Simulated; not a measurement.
**Lattice dynamics of Ba3PbO (model cell, started as antiperovskite)**

Wanted: phonon frequencies of Ba3PbO (model cell, started as antiperovskite) and what follows from them.

Calculated with an electronic-structure code; DFT PBEsol, scalar-relativistic, plane waves, PAW; PAW set soft_1.

The structure was built from a prototype and need not be the compound's stable phase.

**1. The starting structure**

It takes space group Pm-3m (No. 221, cubic). The conventional cell has a = 5.610 Å, b = 5.610 Å, c = 5.610 Å, α = 90.00°, β = 90.00°, γ = 90.00°. Pb has 12 Ba at 3.97 Å nearest. O has 6 Ba at 2.81 Å nearest. Nearest to Ba lie 2 O at 2.81 Å. Farther neighbours and most contacts between anions are not listed.

**2. Relaxation, k-mesh 6×6×6**

The cell and atoms are relaxed, since residual forces and stress would shift the frequencies.

input.yaml

```yaml
crystal:
  lattice:
    - [5.61, 0.0, 0.0]
    - [0.0, 5.61, 0.0]
    - [0.0, 0.0, 5.61]
  atoms:
    - { symbol: Pb, position: [0.0, 0.0, 0.0] }
    - { symbol: O, position: [0.5, 0.5, 0.5] }
    - { symbol: Ba, position: [0.5, 0.5, 0.0] }
    - { symbol: Ba, position: [0.5, 0.0, 0.5] }
    - { symbol: Ba, position: [0.0, 0.5, 0.5] }
kpoints:
  mp_grid: { grid: [6, 6, 6] }
hamiltonian:
  xc: pbesol
  pseudopotentials: { kind: paw, paw: { folder: soft_1 }, xc_functional: pbe }
scf:
  occupations: { method: gaussian, width: 0.1 }
output:
  forces: true
  stress: true
  eigenvalues: true
  write_density: true
  write_potential: true
  elf: true
  volumetric_format: npy
relax:
  adjacent_minimum: "off"
  f_tol: 0.005
  max_steps: 80
  cell: { stress_tol: 0.05 }
```

Command:

```sh
$ dft run input.yaml --threads 8 --pin off --max-ram 16384MiB --backend cpu --events-out ev --progress --plain --runs-dir out
```

Numbers of over 12 decimals in the logs are rounded to 6 here.

The program printed:

```text
Engine: dft, aarch64-unknown-linux-gnu
Pseudopotentials: kind: paw
Pseudopotential: Pb, paw, valence charge 14, recommended cutoff 420 eV (normal), soft_1/Pb.paw
Pseudopotential: O, paw, valence charge 6, recommended cutoff 420 eV (normal), soft_1/O.paw
Pseudopotential: Ba, paw, valence charge 10, recommended cutoff 420 eV (normal), soft_1/Ba.paw
Functional definition: PBEsol
  exchange = pbesol_x
  correlation = pbesol_c
Crystal: 5 atoms, lattice volume = 176.558 Å³
Basis set: ecut = 420 eV, 3407 PW (Γ), exchange–correlation on 80×80×80 points (8 copies of the dense FFT grid, shifted against one another)
Bands: 30, of which v1, the nominal top of the filled ones, is band 25 counted from 1 (24 counted from 0)
Symmetry: 48 space group operations
Space group: Pm-3m (ITA 221), of the structure as read, at distance tolerance 5.6e-5 Å
k-points: 20 of 216
Non-local potential: Pb, projectors of the file, l = 0: 2, l = 1: 2, l = 2: 2, l = 3: 1
Non-local potential: O, projectors of the file, l = 0: 2, l = 1: 2, l = 2: 1
Non-local potential: Ba, projectors of the file, l = 0: 3, l = 1: 2, l = 2: 2, l = 3: 2
PAW form: soft (Blöchl's): semilocal exchange-correlation on the pseudo side does not see the compensation charge
PAW frozen core: Pb, regenerated for the run's functional, and the local potential with it (the file was generated under x = pbe(κ = 0.804, μ = 0.219515), c = pbe(β = 0.066725))
PAW frozen core: O, regenerated for the run's functional, and the local potential with it (the file was generated under x = pbe(κ = 0.804, μ = 0.219515), c = pbe(β = 0.066725))
PAW frozen core: Ba, regenerated for the run's functional, and the local potential with it (the file was generated under x = pbe(κ = 0.804, μ = 0.219515), c = pbe(β = 0.066725))
PAW one-centre angular grid: Pb, 590 points (default); XC on 64 Gauss nodes
PAW one-centre angular grid: O, 110 points (default); XC on 64 Gauss nodes
PAW one-centre angular grid: Ba, 194 points (default); XC on 64 Gauss nodes
Initial density: superposition of atomic densities (chi_scale 0.1, normalization cell, long waves kept (reshape's long-wave potential 0.00 eV rms))
Initial wavefunctions: pseudopotential atomic-orbital guess
Functional: x = pbesol(κ = 0.804, μ = 0.123457), c = pbesol(β = 0.046)
SCF iter   1: F=—  HF=-29915.009042 eV  |F-HF|=—  |Δ(HF+E_count)|=         —  Δρ=1.03e-1  dr2=2.31e1  ethr=3.10e-3  ⟨swp⟩=8.8  Hψ=3219  notcnv=0
preconditioner: auto → Kerker (q_TF=auto, 2.211 Å⁻¹)  [metal: Δε(μ)=0.072 eV  Ē_g=11.165 eV  σ=0.100 eV  W_gap=0.39  n_scr=26 (ndim 8)  ℏωp=18.5 eV  f_vac=0.000  D(μ)=2.26/eV (n_scr^D=6)]
SCF iter   2: F=—  HF=-29911.140783 eV  |F-HF|=—  |Δ(HF+E_count)|=    3.87e0  Δρ=2.29e-2  dr2=1.79e0  ethr=3.10e-3  ⟨swp⟩=3.5  Hψ=1507  notcnv=0  defer=12
SCF iter   3: F=—  HF=-29910.800762 eV  |F-HF|=—  |Δ(HF+E_count)|=   3.40e-1  Δρ=8.15e-3  dr2=2.12e-1  ethr=3.10e-3  ⟨swp⟩=2.7  Hψ=981  notcnv=0  defer=14
SCF iter   4: F=—  HF=-29910.771310 eV  |F-HF|=—  |Δ(HF+E_count)|=   2.95e-2  Δρ=2.07e-3  dr2=1.45e-2  ethr=4.23e-4  ⟨swp⟩=3.6  Hψ=1327  notcnv=0  defer=14
SCF iter   5: F=—  HF=-29910.770697 eV  |F-HF|=—  |Δ(HF+E_count)|=   6.14e-4  Δρ=8.92e-4  dr2=5.07e-3  ethr=2.89e-5  ⟨swp⟩=2.1  Hψ=674  notcnv=0  defer=14
SCF iter   6: F=—  HF=-29910.770041 eV  |F-HF|=—  |Δ(HF+E_count)|=   6.56e-4  Δρ=2.96e-4  dr2=4.49e-4  ethr=1.01e-5  ⟨swp⟩=2.5  Hψ=931  notcnv=0  defer=14
SCF iter   7: F=—  HF=-29910.769902 eV  |F-HF|=—  |Δ(HF+E_count)|=   1.39e-4  Δρ=1.75e-4  dr2=1.22e-4  ethr=8.99e-7  ⟨swp⟩=2.0  Hψ=966  notcnv=0  defer=14
SCF iter   8: F=—  HF=-29910.769881 eV  |F-HF|=—  |Δ(HF+E_count)|=   2.08e-5  Δρ=3.88e-5  dr2=8.57e-6  ethr=2.43e-7  ⟨swp⟩=2.0  Hψ=668  notcnv=0  defer=14
SCF iter   9: F=—  HF=-29910.769875 eV  |F-HF|=—  |Δ(HF+E_count)|=   6.23e-6  Δρ=6.53e-6  dr2=9.79e-8  ethr=2.00e-10  ⟨swp⟩=13.7  Hψ=5376  notcnv=0
SCF iter  10: F=-29910.769875 eV  HF=-29910.769875 eV  |F-HF|=1.07e-9  |Δ(HF+E_count)|=   5.40e-9  Δρ=1.68e-6  dr2=5.57e-9  ethr=1.96e-10  ⟨swp⟩=6.5  Hψ=3568  notcnv=0
SCF 1 converged in 10 iterations: F = -29910.769875 eV  dr2 = 5.57e-9
  greatest PAW one-centre occupation: 0.976 electrons in one spin orbital (limit 2), on the Pb atom at site 0 (counted from 0), in its partial waves of l = 2
relax step   1: F+E_penalty+E_count = -29910.76987513 eV  Δ(F+E_penalty+E_count) = +0.000e0 eV  max|allowed force component| = 2.096e-29 eV/Å  Δτ_max = 0.0000 Å  P = -3.340 GPa  Ω = 176.558 Å³  (10 SCF iters, dr2 threshold 1.00e-7 eV, accepted)
Crystal: 5 atoms, lattice volume = 155.188 Å³
Basis set: ecut = 420 eV, 2969 PW (Γ), exchange–correlation on 80×80×80 points (8 copies of the dense FFT grid, shifted against one another)
Initial density: handed on by an earlier stage of this run
Initial wavefunctions: those handed on with the density
iter 1 solved again at ethr=1.52e-4 eV; its pass at ethr=3.10e-3 eV (dr2=7.60e-2 eV) is discarded
SCF iter   1: F=—  HF=-29910.994772 eV  |F-HF|=—  |Δ(HF+E_count)|=         —  Δρ=4.54e-3  dr2=7.67e-2  ethr=1.52e-4  ⟨swp⟩=1.1  Hψ=3757  notcnv=0
preconditioner: auto → Resta (q_TF=auto, 2.259 Å⁻¹)  ε∞=3.6  [insulator: Δε(μ)=0.150 eV  Ē_g=12.266 eV  σ=0.100 eV  W_gap=0.59  n_scr=26 (ndim 8)  ℏωp=19.8 eV  f_vac=0.000  D(μ)=0.94/eV (n_scr^D=0)  ε∞_Penn≈3.6]
SCF iter   2: F=—  HF=-29910.973501 eV  |F-HF|=—  |Δ(HF+E_count)|=   2.13e-2  Δρ=2.16e-3  dr2=7.73e-3  ethr=1.52e-4  ⟨swp⟩=2.0  Hψ=1023  notcnv=0
preconditioner: auto → Kerker (q_TF=auto, 2.259 Å⁻¹)  [metal: Δε(μ)=0.079 eV  Ē_g=12.347 eV  σ=0.100 eV  W_gap=0.42  n_scr=26 (ndim 8)  ℏωp=19.8 eV  f_vac=0.000  D(μ)=0.66/eV (n_scr^D=0)]
SCF iter   3: F=—  HF=-29910.972205 eV  |F-HF|=—  |Δ(HF+E_count)|=   1.30e-3  Δρ=7.36e-4  dr2=6.52e-4  ethr=1.55e-5  ⟨swp⟩=2.0  Hψ=761  notcnv=0
SCF iter   4: F=—  HF=-29910.972303 eV  |F-HF|=—  |Δ(HF+E_count)|=   9.84e-5  Δρ=4.47e-4  dr2=2.56e-4  ethr=1.30e-6  ⟨swp⟩=2.2  Hψ=1090  notcnv=0
SCF iter   5: F=—  HF=-29910.972318 eV  |F-HF|=—  |Δ(HF+E_count)|=   1.49e-5  Δρ=1.18e-4  dr2=4.66e-5  ethr=5.12e-7  ⟨swp⟩=2.0  Hψ=966  notcnv=0
SCF iter   6: F=—  HF=-29910.972313 eV  |F-HF|=—  |Δ(HF+E_count)|=   4.90e-6  Δρ=2.55e-5  dr2=2.36e-6  ethr=9.32e-8  ⟨swp⟩=2.0  Hψ=717  notcnv=0
SCF iter   7: F=-29910.972313 eV  HF=-29910.972313 eV  |F-HF|=5.80e-8  |Δ(HF+E_count)|=   4.03e-7  Δρ=6.08e-6  dr2=1.35e-7  ethr=1.00e-9  ⟨swp⟩=12.4  Hψ=4954  notcnv=0
SCF 2 converged in 7 iterations: F = -29910.972313 eV  dr2 = 1.35e-7
  Residual-converged pass: ⟨swp⟩=1.0  Hψ=680  notcnv=0  max |occ|·‖R‖ = 7.0e-9 eV (tolerance 1.0e-8 eV)  dr2=1.35e-7  dr2_onsite=4.46e-9  max |Δocc| = 7.9e-11
relax step   2: F+E_penalty+E_count = -29910.97231288 eV  Δ(F+E_penalty+E_count) = -2.024e-1 eV  max|allowed force component| = 4.391e-30 eV/Å  Δτ_max = 0.0000 Å  P = +0.958 GPa  Ω = 155.188 Å³  energy of the carried Pulay correction = +9.732e-3 eV  (7 SCF iters, dr2 threshold 5.00e-7 eV, accepted)
Crystal: 5 atoms, lattice volume = 159.490 Å³
Basis set: ecut = 420 eV, 3119 PW (Γ), exchange–correlation on 80×80×80 points (8 copies of the dense FFT grid, shifted against one another)
iter 1 solved again at ethr=5.25e-6 eV; its pass at ethr=3.10e-3 eV (dr2=2.63e-3 eV) is discarded
SCF iter   1: F=—  HF=-29910.981717 eV  |F-HF|=—  |Δ(HF+E_count)|=         —  Δρ=1.04e-3  dr2=4.21e-3  ethr=5.25e-6  ⟨swp⟩=2.9  Hψ=3678  notcnv=0
eigensolver tolerance schedule calibrated: the retry pair's looser diagonalisation under-reported the residual by θ = 0.38 (0.14/decade); ethr = c·dr2/N_el runs at the constant in force after the calibration composes with the one it found (an armed cap, an earlier calibration), c = 5.4e-2
preconditioner: auto → Resta (q_TF=auto, 2.249 Å⁻¹)  ε∞=3.5  [insulator: Δε(μ)=0.191 eV  Ē_g=12.390 eV  σ=0.100 eV  W_gap=0.80  n_scr=26 (ndim 8)  ℏωp=19.5 eV  f_vac=0.000  D(μ)=0.35/eV (n_scr^D=0)  ε∞_Penn≈3.5]
SCF iter   2: F=—  HF=-29910.980548 eV  |F-HF|=—  |Δ(HF+E_count)|=   1.17e-3  Δρ=4.53e-4  dr2=4.33e-4  ethr=4.57e-6  ⟨swp⟩=2.0  Hψ=1019  notcnv=0
SCF iter   3: F=—  HF=-29910.980504 eV  |F-HF|=—  |Δ(HF+E_count)|=   4.38e-5  Δρ=2.05e-4  dr2=4.34e-5  ethr=4.71e-7  ⟨swp⟩=2.6  Hψ=1017  notcnv=0
SCF iter   4: F=—  HF=-29910.980507 eV  |F-HF|=—  |Δ(HF+E_count)|=   2.90e-6  Δρ=1.34e-4  dr2=2.70e-5  ethr=4.71e-8  ⟨swp⟩=2.0  Hψ=1037  notcnv=0
SCF iter   5: F=—  HF=-29910.980503 eV  |F-HF|=—  |Δ(HF+E_count)|=   3.68e-6  Δρ=1.98e-5  dr2=8.17e-7  ethr=2.93e-8  ⟨swp⟩=2.0  Hψ=980  notcnv=0
SCF iter   6: F=-29910.980504 eV  HF=-29910.980504 eV  |F-HF|=4.69e-10  |Δ(HF+E_count)|=   2.04e-7  Δρ=3.07e-6  dr2=2.41e-8  ethr=5.43e-10  ⟨swp⟩=10.6  Hψ=4414  notcnv=0
SCF 3 converged in 6 iterations: F = -29910.980504 eV  dr2 = 2.41e-8
relax step   3: F+E_penalty+E_count = -29910.98050360 eV  Δ(F+E_penalty+E_count) = -8.191e-3 eV  max|allowed force component| = 1.074e-29 eV/Å  Δτ_max = 0.0000 Å  P = -0.168 GPa  Ω = 159.490 Å³  energy of the carried Pulay correction = +7.673e-3 eV  (6 SCF iters, dr2 threshold 5.00e-7 eV, accepted)
[...]
relax step   4: F+E_penalty+E_count = -29910.98116123 eV  Δ(F+E_penalty+E_count) = -6.576e-4 eV  max|allowed force component| = 8.060e-30 eV/Å  Δτ_max = 0.0000 Å  P = -0.012 GPa  Ω = 158.855 Å³  energy of the carried Pulay correction = +7.974e-3 eV  (5 SCF iters, dr2 threshold 7.07e-8 eV, accepted)
[...]
relax step   5: F+E_penalty+E_count = -29910.97576522 eV  Δ(F+E_penalty+E_count) = +5.396e-3 eV  max|allowed force component| = 2.406e-30 eV/Å  Δτ_max = 0.0000 Å  P = -0.057 GPa  Ω = 158.855 Å³  stress off target by 5.74e-2 GPa  SCF on the basis re-selected at this cell (its energy is not comparable with the rows above)  (6 SCF iters)
[...]
relax step   6: F+E_penalty+E_count = -29910.97591450 eV  Δ(F+E_penalty+E_count) = -1.493e-4 eV  max|allowed force component| = 1.010e-29 eV/Å  Δτ_max = 0.0000 Å  P = +0.001 GPa  Ω = 158.623 Å³  energy of the carried Pulay correction = +1.081e-4 eV  (5 SCF iters, dr2 threshold 8.25e-9 eV, accepted)
iter 1 solved again at ethr=2.78e-7 eV; its pass at ethr=3.10e-3 eV (dr2=1.39e-4 eV) is discarded
SCF iter   1: F=—  HF=-29910.975805 eV  |F-HF|=—  |Δ(HF+E_count)|=         —  Δρ=2.86e-6  dr2=5.10e-9  ethr=2.78e-7  ⟨swp⟩=3.6  Hψ=5003  notcnv=0
eigensolver tolerance schedule: the retry pair's looser diagonalisation over-reported the residual by 27205.93 of it (diagonalisation noise at an unbounded share of the residual, at the tolerance the schedule requests for it); recorded, not acted on — ethr = c·dr2/N_el stays at c = 1.0e-1
preconditioner: auto → Resta (q_TF=auto, 2.251 Å⁻¹)  ε∞=3.5  [insulator: Δε(μ)=0.156 eV  Ē_g=12.367 eV  σ=0.100 eV  W_gap=0.73  n_scr=26 (ndim 8)  ℏωp=19.6 eV  f_vac=0.000  D(μ)=0.44/eV (n_scr^D=0)  ε∞_Penn≈3.5]
SCF iter   2: F=—  HF=-29910.975839 eV  |F-HF|=—  |Δ(HF+E_count)|=   3.44e-5  Δρ=1.80e-6  dr2=1.32e-9  ethr=1.02e-11  ⟨swp⟩=3.5  Hψ=1512  notcnv=0
SCF iter   3: F=—  HF=-29910.975839 eV  |F-HF|=—  |Δ(HF+E_count)|=   1.02e-9  Δρ=7.20e-7  dr2=5.51e-10  ethr=2.63e-12  ⟨swp⟩=2.0  Hψ=980  notcnv=0
SCF iter   4: F=—  HF=-29910.975839 eV  |F-HF|=—  |Δ(HF+E_count)|=  1.67e-10  Δρ=4.21e-7  dr2=2.99e-10  ethr=1.10e-12  ⟨swp⟩=2.0  Hψ=986  notcnv=0
SCF iter   5: F=-29910.975839 eV  HF=-29910.975839 eV  |F-HF|=0.00e0  |Δ(HF+E_count)|=  4.37e-11  Δρ=1.31e-7  dr2=1.51e-11  ethr=1.00e-12  ⟨swp⟩=5.5  Hψ=2959  notcnv=0
SCF 7 converged in 5 iterations: F = -29910.975839 eV  dr2 = 1.51e-11
relax step   7: F+E_penalty+E_count = -29910.97583945 eV  Δ(F+E_penalty+E_count) = +7.506e-5 eV  max|allowed force component| = 9.716e-30 eV/Å  Δτ_max = 0.0000 Å  P = +0.000 GPa  Ω = 158.623 Å³  stress off target by 1.11e-4 GPa  SCF on the basis re-selected at this cell (its energy is not comparable with the rows above)  (5 SCF iters)
basis re-selected at this cell: Δ(F+E_penalty+E_count) = +7.506e-5 eV, ΔP = -0.001 GPa vs the last step (what re-selecting the basis moved, of the pressure what is left beyond the Pulay correction that the steps carried, after the strain that the cell walked since its last selection, with what the two solves' SCF thresholds leave and, on support functions, any second-order correction that the steps lacked; it is no m [...]
SCF converged after 5 iterations
Free energy (F): -29910.975839 eV
Harris-Foulkes:  -29910.975839 eV  (|F-HF|=0.00e0)
Internal energy: -29910.973641 eV  (E = F + TS)
E sigma→0 (E₀):  -29910.974740 eV
Entropy (-TS):   -0.002198 eV (-0.440 meV/atom)
Fermi energy:    9.732959 eV
--- Per-component energies (eV) ---
  E_band       = -159.036580
  E_kinetic    = 943.401663
  E_local      = -2419.553372  (includes V_loc(G=0)·N_el)
  E_nonlocal   = 644.477615
  E_hartree    = 867.967527
  E_xc         = -864.372518
  E_vxc        = -613.791631  (∫ρ·V_xc dr)
  E_paw        = -25735.013549  (= ΣΔE_a)
  E_vpaw       = -449.506563  (= ΣTr[D̂ρ^β])
  E_aug_tail   = 0.000730  (compensation charges beyond the density's cutoff)
  E_ewald      = -3348.433507
  E_core_change = 0.551771  (= ΣΔE_core)
  E_smearing   = -0.002198  (= −TS)
  E_closure    = -0.000000  (closes the sum)
  Σ components = -29910.975839   (vs F -29910.975839, Δ=0.00e0)
--- Forces (eV/Å), atoms counted from 1 ---
  atom   1  Pb     0.00000000     0.00000000    -0.00000000
  atom   2  O      0.00000000    -0.00000000    -0.00000000
  atom   3  Ba    -0.00000000     0.00000000     0.00000000
  atom   4  Ba    -0.00000000    -0.00000000     0.00000000
  atom   5  Ba     0.00000000    -0.00000000     0.00000000
  max |Σ_I F_I| component: 1.72e-29 eV/Å
--- Stress (GPa, compression-positive) ---
        0.000111      -0.000000      -0.000000
       -0.000000       0.000111       0.000000
       -0.000000       0.000000       0.000111
  P = ⅓ Tr σ = 0.0001 GPa (0.001 kbar)
--- Band table (eV; the first three rows and the last of 20) ---
  k-point 0: bands = [... 21 lower, 6.9847, 9.5525, 9.5525, 9.8150, 9.8150, 9.8150, 10.2771, 10.2771, ... 1 higher]
  k-point 1: bands = [... 21 lower, 6.9574, 8.8165, 9.5668, 9.5668, 9.8028, 9.8882, 10.2662, 10.6651, ... 1 higher]
  k-point 2: bands = [... 21 lower, 6.9104, 7.8884, 9.2489, 9.2489, 10.0659, 10.4675, 10.9093, 11.5266, ... 1 higher]
  k-point 19: bands = [... 21 lower, 5.3141, 9.6467, 9.6467, 9.6467, 10.7015, 10.7015, 10.7015, 11.9431, ... 1 higher]
--- Relaxed structure (5 steps of the walk, 5 accepted, 2 SCFs on fresh bases) ---
  F+E_penalty+E_count = -29910.97583945 eV   max|allowed force component| = 9.716e-30 eV/Å   (the final SCF, on the basis selected at the relaxed cell)
  cell:  # Å, volume = 158.6231 Å³
    - [5.413218, 0, 0]
    - [0, 5.413218, 0]
    - [0, 0, 5.413218]
  atoms:
    - { symbol: Pb, position: [0, 0, 0] }
    - { symbol: O, position: [0.5, 0.5, 0.5] }
    - { symbol: Ba, position: [0.5, 0.5, 0] }
    - { symbol: Ba, position: [0.5, 0, 0.5] }
    - { symbol: Ba, position: [0, 0.5, 0.5] }
```

The job ended after 9 s (8 threads of Arm Neoverse V1, shared host; peak memory 0.7 GiB).

The steps of the relaxation:

```csv
step,energy less that of the first step (eV),largest force component (eV/Å),pressure (GPa),volume (Å³)
1,0.0000,0.0000,-3.34,176.56
2,-0.2024,0.0000,0.96,155.19
3,-0.2106,0.0000,-0.17,159.49
4,-0.2113,0.0000,-0.01,158.86
5*,-0.2059,0.0000,-0.06,158.86
6,-0.2060,0.0000,0.00,158.62
7*,-0.2060,0.0000,0.00,158.62
```

Relaxation steps marked * repeat the geometry before them on a plane-wave basis chosen anew for their cell, so energy and pressure can jump there.

Forces are held to the 48 operations that the run works with; a distortion that breaks them can't arise in this run.

```csv
"conventional cell, symmetrised",before,after,change
a (Å),5.610,5.413,-3.5 %
b (Å),5.610,5.413,-3.5 %
c (Å),5.610,5.413,-3.5 %
volume (Å³/atom),35.31,31.72,-10.2 %
```

Final coordinates:

```xyz
5
Lattice="5.4132 0.0000 0.0000 0.0000 5.4132 0.0000 0.0000 0.0000 5.4132" Properties=species:S:1:pos:R:3 pbc="T T T"
Pb    0.0000    0.0000    0.0000
O     2.7066    2.7066    2.7066
Ba    2.7066    2.7066    0.0000
Ba    2.7066    0.0000    2.7066
Ba    0.0000    2.7066    2.7066
```

This step gave:

- pressure: 1.11e-4 GPa
- volume per atom: 31.72 Å³
- gap on the k-mesh: 0 eV

Valence density in the ac plane at fractional y = 0.500, with atoms of O and Ba within 0.2 Å of it. It is the smooth field of the valence electrons, not physical close to the nuclei.

Ten steps, logarithmic in the rise over the least value, from '0' (0.0 e/Å³) to '9' (7.4 e/Å³), each cell a mean:
```
000135655652000
000024666531000
000012444310000
321001222100023
553112344311245
565324687532466
455435899633565
565324798632465
664213565421356
442101233210134
110001233210011
000013555420000
000135656642000
000135545652000
```
Columns run along a (5.4 Å), rows up along c (5.4 Å). Atoms in or near the plane, at fractional coordinates: O at (0.50, 0.50), Ba at (0.50, 0.00), Ba at (0.00, 0.50).

ELF in the ac plane at fractional y = 0.500, with atoms of O and Ba within 0.2 Å of it. It is the smooth field of the valence electrons, not physical close to the nuclei.

Ten even steps from '0' (0.01) to '9' (0.85), each cell a mean:
```
210179602894012
110049989972001
100013677520000
642000111100035
997213677520499
489416999842796
049527947952880
069527978942892
898315899731699
984101333210268
220001233200012
000027999851000
110169846983011
320279400894012
```
Columns run along a (5.4 Å), rows up along c (5.4 Å). Atoms in or near the plane, at fractional coordinates: O at (0.50, 0.50), Ba at (0.50, 0.00), Ba at (0.00, 0.50).

Electrostatic potential energy in the ac plane at fractional y = 0.500, with atoms of O and Ba within 0.2 Å of it. With pseudopotentials it is smooth inside the atoms' cores, unlike the true potential.

Ten even steps from '0' (-56 eV) to '9' (12 eV), each cell a mean:
```
999985100268999
999987423589999
999998777899999
889999999999988
568999999999875
025899755899741
004899423798620
014899534799630
247899978999853
778999999999987
999999888999999
999998655789999
999986201479999
999974000268999
```
Columns run along a (5.4 Å; values clipped at the 3rd and 97th percentile), rows up along c (5.4 Å). Atoms in or near the plane, at fractional coordinates: O at (0.50, 0.50), Ba at (0.50, 0.00), Ba at (0.00, 0.50).

In this step the volume went from 35.31 to 31.72 Å³/atom.

**3. Relaxation, k-mesh 8×8×8**

The relaxation is repeated from its end, on the mesh and smearing that suit the cell and gap now reached.

input.yaml, the sections that differ from step 2:

```yaml
crystal:
  lattice:
    - [5.4132176998, 0.0, 0.0]
    - [0.0, 5.4132176998, 0.0]
    - [0.0, 0.0, 5.4132176998]
  atoms:
    - { symbol: Pb, position: [0.0, 0.0, 0.0] }
    - { symbol: O, position: [0.5, 0.5, 0.5] }
    - { symbol: Ba, position: [0.5, 0.5, 0.0] }
    - { symbol: Ba, position: [0.5, 0.0, 0.5] }
    - { symbol: Ba, position: [0.0, 0.5, 0.5] }
kpoints:
  mp_grid: { grid: [8, 8, 8] }
output:
  forces: true
  stress: true
  eigenvalues: true
# hamiltonian, scf, relax: as in step 2
```

The program printed:

```text
[...]
Crystal: 5 atoms, lattice volume = 158.623 Å³
Basis set: ecut = 420 eV, 3071 PW (Γ), exchange–correlation on 80×80×80 points (8 copies of the dense FFT grid, shifted against one another)
Bands: 30, of which v1, the nominal top of the filled ones, is band 25 counted from 1 (24 counted from 0)
Symmetry: 48 space group operations
[...]
k-points: 35 of 512
[...]
--- Relaxed structure (1 steps of the walk, 1 accepted, 1 SCFs on fresh bases) ---
[...]
cell:  # Å, volume = 158.6231 Å³
    - [5.4132176998, 0.0, 0.0]
    - [0.0, 5.4132176998, 0.0]
    - [0.0, 0.0, 5.4132176998]
  atoms:
    - { symbol: Pb, position: [0.0, 0.0, 0.0] }
    - { symbol: O, position: [0.5, 0.5, 0.5] }
    - { symbol: Ba, position: [0.5, 0.5, 0.0] }
    - { symbol: Ba, position: [0.5, 0.0, 0.5] }
    - { symbol: Ba, position: [0.0, 0.5, 0.5] }
[key lines of the parts left out:]
SCF converged after 6 iterations
Free energy (F): -29910.978127 eV
Fermi energy:    9.705095 eV
P = ⅓ Tr σ = 0.0067 GPa (0.067 kbar)
```

It took 4.1 s on 8 threads; peak memory 0.68 GiB.

Little changed from the start: no atom moved by 0.005 Å and no cell edge by 0.1 %.

This step gave:

```yaml
pressure: 0.006650 GPa
```

In this step the volume went from 31.72 to 31.72 Å³/atom.

[end of part 1 of 2]

[Logs are printed without paths, hosts, clocks, repeated set-up lines and the standing remarks that a program may print on its own settings, such as how far it seeks lower states.]

[Hosts, paths, dates, database ids (printed as entryN), source tags and the programs' standing remarks are cut or masked in the printed files.]
